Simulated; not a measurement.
# How settings change the result for Ru(0001) slab (54 atoms)

Aim: see how far forces and energy of Ru(0001) slab (54 atoms) move when the settings change, and what each change costs. A setting counts as converged where the r.m.s. difference of forces stays under 1 % of the r.m.s. force.

Main program and level: unnamed code; Kohn-Sham DFT, PBE, PAW (set soft_2), plane waves.

### 1. Set-up

The cell holds 54 atoms: 54 Ru. Cell: a = 8.118 Å, b = 8.118 Å, c = 22.705 Å, α = 90.0°, β = 90.0°, γ = 60.0°. It derives from Ru (hcp). Hcp Ru (a = 2.706 Å, c = 4.282 Å), (0001) slab of 3 repeat layers, 3 x 3 surface cells, 12 Å of vacuum; not relaxed, displaced by a Gaussian of 0.02 Å. Vacuum lies along c.

What the set-up can't give: Beside vacuum, support functions can miss their usual error bounds without a warning.

### 2. Plane-wave single point

This run is the reference for what follows, at a cutoff of 420 eV.

Contents of input.yaml:

```yaml
crystal:
  lattice:
    - [8.118, 0.0, 0.0]
    - [4.059, 7.03039, 0.0]
    - [0.0, 0.0, 22.705]
  atoms:
    - { symbol: Ru, position: [0.99264, 0.00274, 0.26579] }
    - { symbol: Ru, position: [0.89204, 0.22118, 0.35832] }
    - { symbol: Ru, position: [0.99768, 0.00077, 0.45238] }
    - { symbol: Ru, position: [0.89558, 0.21946, 0.54695] }
    - { symbol: Ru, position: [0.99681, 0.0032, 0.6409] }
    - { symbol: Ru, position: [0.89587, 0.21807, 0.73619] }
    - { symbol: Ru, position: [0.33709, 0.00134, 0.26444] }
    - { symbol: Ru, position: [0.21889, 0.22963, 0.35793] }
    - { symbol: Ru, position: [0.33472, 0.00376, 0.45269] }
    - { symbol: Ru, position: [0.22735, 0.21744, 0.54872] }
    - { symbol: Ru, position: [0.33321, 0.00171, 0.63936] }
    - { symbol: Ru, position: [0.22228, 0.21865, 0.73625] }
    - { symbol: Ru, position: [0.00435, 0.32864, 0.26299] }
    - { symbol: Ru, position: [0.89136, 0.55425, 0.35918] }
    - { symbol: Ru, position: [0.0, 0.33299, 0.45326] }
    - { symbol: Ru, position: [0.88843, 0.55656, 0.54758] }
    - { symbol: Ru, position: [0.99838, 0.33359, 0.64263] }
    - { symbol: Ru, position: [0.89111, 0.55954, 0.73425] }
    - { symbol: Ru, position: [0.67016, 0.99683, 0.26454] }
    - { symbol: Ru, position: [0.55556, 0.22228, 0.35888] }
    - { symbol: Ru, position: [0.66612, 0.00207, 0.45415] }
    - { symbol: Ru, position: [0.55575, 0.22408, 0.54712] }
    - { symbol: Ru, position: [0.6634, 0.00321, 0.6417] }
    - { symbol: Ru, position: [0.55596, 0.22119, 0.73503] }
    - { symbol: Ru, position: [0.32674, 0.33334, 0.26402] }
    - { symbol: Ru, position: [0.22552, 0.55315, 0.35967] }
    - { symbol: Ru, position: [0.33024, 0.33224, 0.4533] }
    - { symbol: Ru, position: [0.22099, 0.55753, 0.54729] }
    - { symbol: Ru, position: [0.3292, 0.33762, 0.64187] }
    - { symbol: Ru, position: [0.22057, 0.55851, 0.73798] }
    - { symbol: Ru, position: [0.00029, 0.66393, 0.26342] }
    - { symbol: Ru, position: [0.89038, 0.88826, 0.35751] }
    - { symbol: Ru, position: [0.99726, 0.6686, 0.45366] }
    - { symbol: Ru, position: [0.89294, 0.8867, 0.54849] }
    - { symbol: Ru, position: [0.00028, 0.66435, 0.6411] }
    - { symbol: Ru, position: [0.89009, 0.88948, 0.73569] }
    - { symbol: Ru, position: [0.66467, 0.33489, 0.26407] }
    - { symbol: Ru, position: [0.54992, 0.55558, 0.35792] }
    - { symbol: Ru, position: [0.66538, 0.33754, 0.45382] }
    - { symbol: Ru, position: [0.55034, 0.55835, 0.54794] }
    - { symbol: Ru, position: [0.6644, 0.3382, 0.6419] }
    - { symbol: Ru, position: [0.55564, 0.55623, 0.7357] }
    - { symbol: Ru, position: [0.33218, 0.66954, 0.26517] }
    - { symbol: Ru, position: [0.21904, 0.89308, 0.35831] }
    - { symbol: Ru, position: [0.33211, 0.66472, 0.45375] }
    - { symbol: Ru, position: [0.22093, 0.88995, 0.54758] }
    - { symbol: Ru, position: [0.32996, 0.67243, 0.64285] }
    - { symbol: Ru, position: [0.22921, 0.88732, 0.7358] }
    - { symbol: Ru, position: [0.66698, 0.66909, 0.26353] }
    - { symbol: Ru, position: [0.56087, 0.88668, 0.35695] }
    - { symbol: Ru, position: [0.66152, 0.66766, 0.45302] }
    - { symbol: Ru, position: [0.55007, 0.89219, 0.54539] }
    - { symbol: Ru, position: [0.66727, 0.66739, 0.64289] }
    - { symbol: Ru, position: [0.55662, 0.88788, 0.73562] }
kpoints:
  mp_grid: { grid: [3, 3, 1] }
hamiltonian:
  xc: pbe
scf:
  occupations: { method: cold, width: 0.15 }
output:
  forces: true
  populations: true
  dos:
    method: { smearing: { sigma: 0.08 } }
    de: 0.1
    projected: { site_lists: { Ru: [Ru] } }
  eigenvalues: true
  write_density: true
  write_potential: true
  volumetric_format: npy
  elf: true
```

On the command line:

```sh
$ dft run input.yaml --threads 4 --pin off --max-ram 8192MiB --backend cpu --events-out ev --progress --plain --runs-dir out
```

Numbers of over 12 decimals in the logs are rounded to 6 here.

What it wrote:

```text
Engine: dft, aarch64-unknown-linux-gnu
Pseudopotentials: kind: paw
Pseudopotential: Ru, paw, valence charge 16, recommended cutoff 420 eV (normal), Ru.paw
[... 5 lines on functional and potentials left out ...]
Crystal: 54 atoms, lattice volume = 1295.836 Å³
Basis set: ecut = 420 eV, 25377 PW (Γ), exchange–correlation on 120×120×320 points (8 copies of the dense FFT grid, shifted against one another)
Bands: 519, of which v1, the nominal top of the filled ones, is band 432 counted from 1 (431 counted from 0)
Symmetry: 1 space group operations
Space group: P1 (ITA 1), of the structure as read, at distance tolerance 1.1e-4 Å
k-points: 5 of 9 (time reversal used)
[... 3 lines on functional and potentials left out ...]
Initial density: superposition of atomic densities (neutral atoms: chi_scale 0, normalization atom), corrected by the library's trained network
Initial wavefunctions: pseudopotential atomic-orbital guess
Functional: x = pbe(κ = 0.804, μ = 0.219515), c = pbe(β = 0.066725)
SCF iter   1: F=—  HF=-317430.210757 eV  |F-HF|=—  |Δ(HF+E_count)|=         —  Δρ=1.33e-2  dr2=2.99e1  ethr=1.77e-3  ⟨swp⟩=7.0  Hψ=9896  notcnv=0
preconditioner: auto → LDOS  [metal: Δε(μ)=0.011 eV  Ē_g=4.438 eV  σ=0.150 eV  W_gap=0.05  n_scr=372 (ndim 8)  ℏωp=21.4 eV  f_vac=0.382  D(μ)=47.08/eV (n_scr^D=372)  β→1.0]
SCF iter   2: F=—  HF=-317429.897170 eV  |F-HF|=—  |Δ(HF+E_count)|=   3.14e-1  S|Δr|=    0.00e0  Δρ=7.43e-3  dr2=4.93e0  ethr=1.77e-3  ⟨swp⟩=1.0  Hψ=2985  notcnv=0  defer=6
SCF iter   3: F=—  HF=-317429.808598 eV  |F-HF|=—  |Δ(HF+E_count)|=   8.86e-2  S|Δr|=    0.00e0  Δρ=1.32e-3  dr2=1.06e-1  ethr=5.71e-4  ⟨swp⟩=1.6  Hψ=2803  notcnv=0  defer=6
SCF iter   4: F=—  HF=-317429.807889 eV  |F-HF|=—  |Δ(HF+E_count)|=   7.10e-4  S|Δr|=    0.00e0  Δρ=3.73e-4  dr2=5.99e-3  ethr=1.22e-5  ⟨swp⟩=2.6  Hψ=3422  notcnv=0  defer=6
SCF iter   5: F=—  HF=-317429.807533 eV  |F-HF|=—  |Δ(HF+E_count)|=   3.56e-4  S|Δr|=    0.00e0  Δρ=1.53e-4  dr2=6.60e-4  ethr=6.93e-7  ⟨swp⟩=2.8  Hψ=4095  notcnv=0  defer=6
SCF iter   6: F=—  HF=-317429.807467 eV  |F-HF|=—  |Δ(HF+E_count)|=   6.62e-5  S|Δr|=    0.00e0  Δρ=6.05e-5  dr2=1.91e-4  ethr=7.64e-8  ⟨swp⟩=2.6  Hψ=4315  notcnv=0  defer=6
SCF iter   7: F=—  HF=-317429.807452 eV  |F-HF|=—  |Δ(HF+E_count)|=   1.47e-5  S|Δr|=    0.00e0  Δρ=2.58e-5  dr2=1.87e-5  ethr=2.21e-8  ⟨swp⟩=2.0  Hψ=3456  notcnv=0  defer=6
SCF iter   8: F=—  HF=-317429.809145 eV  |F-HF|=—  |Δ(HF+E_count)|=   1.69e-3  S|Δr|=    0.00e0  Δρ=8.55e-6  dr2=1.41e-6  ethr=2.16e-9  ⟨swp⟩=2.0  Hψ=3705  notcnv=0
SCF iter   9: F=—  HF=-317429.809146 eV  |F-HF|=—  |Δ(HF+E_count)|=   7.16e-7  S|Δr|=    0.00e0  Δρ=2.76e-6  dr2=2.45e-7  ethr=1.63e-10  ⟨swp⟩=3.4  Hψ=4848  notcnv=0
SCF iter  10: F=-317429.809146 eV  HF=-317429.809146 eV  |F-HF|=3.85e-8  |Δ(HF+E_count)|=   1.46e-8  S|Δr|=    0.00e0  Δρ=9.80e-7  dr2=2.29e-8  ethr=1.16e-11  ⟨swp⟩=17.6  Hψ=20388  notcnv=0
SCF 1 converged in 10 iterations: F = -317429.809146 eV  dr2 = 2.29e-8
  greatest PAW one-centre occupation: 0.998 electrons in one spin orbital (limit 2), on the Ru atom at site 36 (counted from 0), in its partial waves of l = 0
WARN: The output density's exchange-correlation potential varies sharply where the density is thin. Do not read a vacuum level from v_tot or v_xc, or from such a field of the output density. On a cell that repeats whose density bears no net charge and no dipole along the vacuum's axis use v_es (v_loc + v_h of the components); [...]
SCF converged after 10 iterations
Stability not checked: this state was not tested for a lower state beside it, because cold or Methfessel-Paxton smearing, or corrected tetrahedra, fill the levels in a way that the test cannot read (fill_not_monotonic; see scf.lower_state_search)
Free energy (F): -317429.809146 eV
Harris-Foulkes:  -317429.809146 eV  (|F-HF|=3.85e-8)
Internal energy: -317429.728951 eV  (E = F + TS)
E sigma→0 (E₀):  -317429.782414 eV
Entropy (-TS):   -0.080195 eV (-1.485 meV/atom)
Fermi energy:    11.187369 eV
--- Per-component energies (eV) ---
  E_band       = -13466.130235
  E_kinetic    = 27723.704067
  E_local      = -931155.521802  (includes V_loc(G=0)·N_el)
  E_nonlocal   = 18537.586442
  E_hartree    = 448140.914568
  E_xc         = -10260.558289
  E_vxc        = -12877.895291  (∫ρ·V_xc dr)
  E_paw        = -186882.666560  (= ΣΔE_a)
  E_vpaw       = -11975.908689  (= ΣTr[D̂ρ^β])
  E_aug_tail   = -0.010261  (compensation charges beyond the density's cutoff)
  E_ewald      = 316466.822884
  E_smearing   = -0.080195  (= −TS)
  E_closure    = -0.000000  (closes the sum)
  Σ components = -317429.809146   (vs F -317429.809146, Δ=0.00e0)
--- Forces (eV/Å), atoms counted from 1 ---
  atom   1  Ru     0.59710017    -0.17817069     0.11397847
  atom   2  Ru    -0.42178700     0.39786169    -0.50085586
  atom   3  Ru     0.20481408    -0.01745228    -0.25188864
  atom   4  Ru    -0.71521568     0.54173736     0.50640038
  atom   5  Ru     0.22333822    -0.20799827     0.98076857
  atom   6  Ru    -0.36468985     0.28362685    -0.63841906
  atom   7  Ru    -0.34595406    -0.15902336     0.61418602
  atom   8  Ru    -0.00103333    -0.76391291    -0.49126044
  atom   9  Ru    -0.48984898    -0.25284891    -0.77201257
  atom  10  Ru    -0.37630254     0.92502169    -0.11800246
  atom  11  Ru     0.01148501    -0.22335056     1.44921111
  atom  12  Ru     0.24458054     0.27650669    -0.71574516
  atom  13  Ru    -0.28980431     0.30215013     0.86742406
  atom  14  Ru    -0.36087935     0.19346061    -0.79760121
[...]
atom  53  Ru    -0.17559734     0.21350894     0.04753654
  atom  54  Ru     0.11129705     0.13262817    -0.60348221
  max |Σ_I F_I| component: 1.09e-6 eV/Å
--- Band table (eV; the first three rows and the last of 5) ---
  k-point 0: bands = ["-62.0800", "-62.0629", "-61.9971", "-61.9924", [... 503 levels ...], "12.8022", "12.8128", "12.8168", "12.8338", "13.4967", "13.5116", "13.5223", "13.5459", "13.5509", "13.5669", "15.2148", "15.2371"]
[...]
--- Löwdin populations: 54 sites ---
  site symbol       q [e]
     0     Ru     15.9403
     1     Ru     15.8734
     2     Ru     15.9087
[...]
53     Ru     15.9452
  spilling = 0.005659 (of n_electrons = 864.000000)
```

Run time: 5.7 min. Hardware: 4 threads of Arm Neoverse V2, shared host; peak memory 4.5 GiB.

The program notes that it cut back its work space to fit the memory limit and the exchange-correlation potential is rough where the density is thin.

Read from the output:

```yaml
free_energy: -317429.8091 eV
free_energy_per_atom: -5878.3298 eV/atom
scf_cycles: 10
r_m_s_force_component: 0.4311 eV/Å
longest_force: 1.466 eV/Å
fermi_energy: 11.19 eV
levels_partly_filled_by_over_2_per_cent: 43
potential_in_mid_vacuum_over_the_fermi_level: 5.109 eV
potential_4p5_a_over_the_upper_face: 5.109 eV
potential_4p5_a_under_the_lower_face: 5.108 eV
spilling_of_the_projection: 0.005659
```

The r.m.s. force component of 0.43 eV/Å sets the scale for the differences below.

### 3. Isolated slab (cell lengthened by the program)

Periodic images along the normal couple through the vacuum; this run cuts them off.

input.yaml, the sections that differ from step 2:

```yaml
crystal:
  lattice:
    - [8.118, 0.0, 0.0]
    - [4.059, 7.03039, 0.0]
    - [0.0, 0.0, 22.705]
  atoms:
    [... the 54 atom lines of step 2 ...]
  periodic: [true, true, false]
output:
  forces: true
  populations: true
  dos:
    method: { smearing: { sigma: 0.1 } }
    de: 0.1
    projected: { site_lists: { Ru: [Ru] } }
  eigenvalues: true
  write_density: true
  write_potential: true
  volumetric_format: npy
# kpoints, hamiltonian, scf: as in step 2
```

What it wrote:

```text
Warning: crystal.periodic: the lattice vector that does not repeat stood 0.000° off the slab's normal, 22.705 Å along it as the deck builds it. The run solves the slab on a vector along the normal, 45.369 Å long, with every atom where it was (on the deck's vector they left 11.92 Å outside them, and the widest stretch free of ions among them is 2.10 Å). [...]
crystal.periodic: the lattice vector that does not repeat stood 0.000° off the slab's normal, 22.705 Å along it as the deck builds it. The run solves the slab on a vector along the normal, 45.369 Å long, with every atom where it was (on the deck's vector they left 11.92 Å outside them, [...]
[...]
Crystal: 54 atoms, lattice volume = 2589.348 Å³
Basis set: ecut = 420 eV, 50665 PW (Γ), exchange–correlation on 120×120×640 points (8 copies of the dense FFT grid, shifted against one another)
Bands: 519, of which v1, the nominal top of the filled ones, is band 432 counted from 1 (431 counted from 0)
Symmetry: 1 space group operations
[...]
k-points: 5 of 9 (time reversal used)
[...]
SCF iter   1: F=—  HF=-317430.189513 eV  |F-HF|=—  |Δ(HF+E_count)|=         —  Δρ=9.31e-3  dr2=2.96e1  ethr=1.77e-3  ⟨swp⟩=13.2  Hψ=17139  notcnv=0
[...]
SCF iter  11: F=—  HF=-317429.808997 eV  |F-HF|=—  |Δ(HF+E_count)|=   6.12e-8  S|Δr|=    0.00e0  Δρ=3.14e-6  dr2=4.02e-7  ethr=1.33e-10  ⟨swp⟩=2.6  Hψ=3933  notcnv=0  defer=6
SCF iter  12: F=-317429.808997 eV  HF=-317429.808997 eV  |F-HF|=5.70e-9  |Δ(HF+E_count)|=   6.11e-9  S|Δr|=    0.00e0  Δρ=9.07e-7  dr2=3.75e-8  ethr=1.16e-11  ⟨swp⟩=26.2  Hψ=30974  notcnv=0
SCF 1 converged in 12 iterations: F = -317429.808997 eV  dr2 = 3.75e-8
[...]
SCF converged after 12 iterations
[...]
the last check of whether an eigenvalue changes by more than its tolerance under the output density was not made (no_room)
Free energy (F): -317429.808997 eV
[...]
Internal energy: -317429.728762 eV  (E = F + TS)
E sigma→0 (E₀):  -317429.782252 eV
Entropy (-TS):   -0.080236 eV (-1.486 meV/atom)
Fermi energy:    -5.108940 eV
[...]
Σ components = -317429.808997   (vs F -317429.808997, Δ=0.00e0)
--- Forces (eV/Å), atoms counted from 1 ---
  atom   1  Ru     0.59709777    -0.17817597     0.11397073
  atom   2  Ru    -0.42178493     0.39786078    -0.50084650
  atom   3  Ru     0.20481045    -0.01745274    -0.25189026
  atom   4  Ru    -0.71521103     0.54172969     0.50639194
[...]
atom  54  Ru     0.11130041     0.13261665    -0.60348964
  max |Σ_I F_I| component: 8.40e-6 eV/Å
--- Band table (eV; the first three rows and the last of 5) ---
[...]
--- Löwdin populations: 54 sites ---
  site symbol       q [e]
     0     Ru     15.9403
     1     Ru     15.8734
     2     Ru     15.9087
[...]
53     Ru     15.9452
  spilling = 0.005659 (of n_electrons = 864.000000)
```

Run time: 22 min. Hardware: 4 threads; peak memory 7.2 GiB; 84 min of CPU time.

The program notes that it cut back its work space to fit the memory limit and it set the height of the cell itself.

Forces differ from the reference by 0.007 meV/Å r.m.s., 0.0016 % of their size. It took 22 min and 12 cycles; the reference's time can't be set against it, since the two runs asked for unlike analyses.

Numbers from this run:

```yaml
free_energy: -317429.8090 eV
free_energy_per_atom: -5878.3298 eV/atom
scf_cycles: 12
r_m_s_force_component: 0.4311 eV/Å
longest_force: 1.466 eV/Å
fermi_energy: -5.109 eV
levels_partly_filled_by_over_2_per_cent: 43
potential_4p5_a_over_the_upper_face: 5.111 eV
potential_4p5_a_under_the_lower_face: 5.106 eV
spilling_of_the_projection: 0.005659
```

Length of the force by element and coordination:

| element | coordination | atoms | mean length of the force (eV/Å) | spread | least | most |
| --- | --- | --- | --- | --- | --- | --- |
| Ru | all | 54 | 0.702 | 0.254 | 0.156 | 1.47 |
| Ru | 9 | 18 | 0.694 | 0.186 | 0.381 | 1.05 |
| Ru | 12 | 36 | 0.706 | 0.282 | 0.156 | 1.47 |

The mean of these charges, 0.091 e, is only the charge that the projection spills.

Löwdin charges by element and coordination (they lack the spilled electrons, 0.091 e an atom on average):

| element | coordination | atoms | mean charge (e) | spread | least | most |
| --- | --- | --- | --- | --- | --- | --- |
| Ru | all | 54 | 0.0905 | 0.0304 | 0.0457 | 0.132 |
| Ru | 9 | 18 | 0.0528 | 0.0038 | 0.0457 | 0.061 |
| Ru | 12 | 36 | 0.109 | 0.0176 | 0.088 | 0.132 |

Density of states as counts of states in windows of 1 eV (from the Fermi level), total and the larger projections:

| from (eV) | to (eV) | total | Ru d | Ru s |
| --- | --- | --- | --- | --- |
| -14 | -8 | 0.0 | 0.0 | 0.0 |
| -8 | -7 | 1.7 | 0.0 | 1.7 |
| -7 | -6 | 9.7 | 5.0 | 4.6 |
| -6 | -5 | 66.4 | 53.8 | 12.0 |
| -5 | -4 | 66.7 | 60.0 | 5.9 |
| -4 | -3 | 61.8 | 57.5 | 3.4 |
| -3 | -2 | 91.0 | 85.6 | 4.1 |
| -2 | -1 | 75.4 | 69.7 | 4.1 |
| -1 | 0 | 58.2 | 51.8 | 4.8 |
| 0 | 1 | 71.2 | 67.0 | 3.1 |

The stored curve holds about 431 of the 864 electrons; the rest, give or take the few that broadening carries across the Fermi level, lie in deeper levels below its range.

The levels nearest the highest filled one (over half full), pooled over k-points and spins:

| level less the highest filled one (eV) | occupation |
| --- | --- |
| -0.0781 | 1.95 |
| -0.0707 | 1.91 |
| -0.0674 | 1.89 |
| -0.0624 | 1.85 |
| -0.0553 | 1.80 |
| 0 | 1.30 |
| 0.0318 | 0.987 |
| 0.0338 | 0.967 |
| 0.0398 | 0.91 |
| 0.0671 | 0.664 |
| 0.0705 | 0.635 |
| 0.0736 | 0.611 |

Planar average of the electrostatic potential energy along the normal, with the Fermi level as zero, after a running mean with a triangular window 4 Å wide at its base:

| height (Å) | potential energy (eV) |
| --- | --- |
| 0.0 | 5.11 |
| 1.3 | 5.10 |
| 2.6 | 5.03 |
| 3.8 | 3.12 |
| 5.1 | -6.62 |
| 6.5 | -14.30 |
| 7.8 | -14.73 |
| 9.1 | -14.65 |
| 10.3 | -14.73 |
| 11.6 | -14.80 |
| 12.9 | -14.80 |
| 14.2 | -14.81 |
| 15.5 | -14.67 |
| 16.7 | -12.79 |
| 18.1 | -1.87 |
| 19.4 | 4.61 |
| 20.7 | 5.09 |
| 22.0 | 5.11 |
| 23.3 | 5.11 |
| 24.5 | 5.11 |
| 25.8 | 5.11 |
| 27.1 | 5.11 |
| 28.5 | 5.11 |
| 29.8 | 5.11 |
| 31.0 | 5.11 |
| 32.3 | 5.11 |
| 33.6 | 5.11 |
| 34.9 | 5.11 |
| 36.2 | 5.11 |
| 37.4 | 5.11 |
| 38.7 | 5.11 |
| 40.1 | 5.11 |
| 41.4 | 5.11 |
| 42.7 | 5.11 |
| 44.0 | 5.11 |
| 45.2 | 5.11 |

(Continued in part 2 of 2.)

[Logs are printed without paths, hosts, clocks, repeated set-up lines and the standing remarks that a program may print on its own settings, such as how far it seeks lower states.]

[Hosts, paths, dates, database ids (printed as entryN), source tags and the programs' standing remarks are cut or masked in the printed files.]
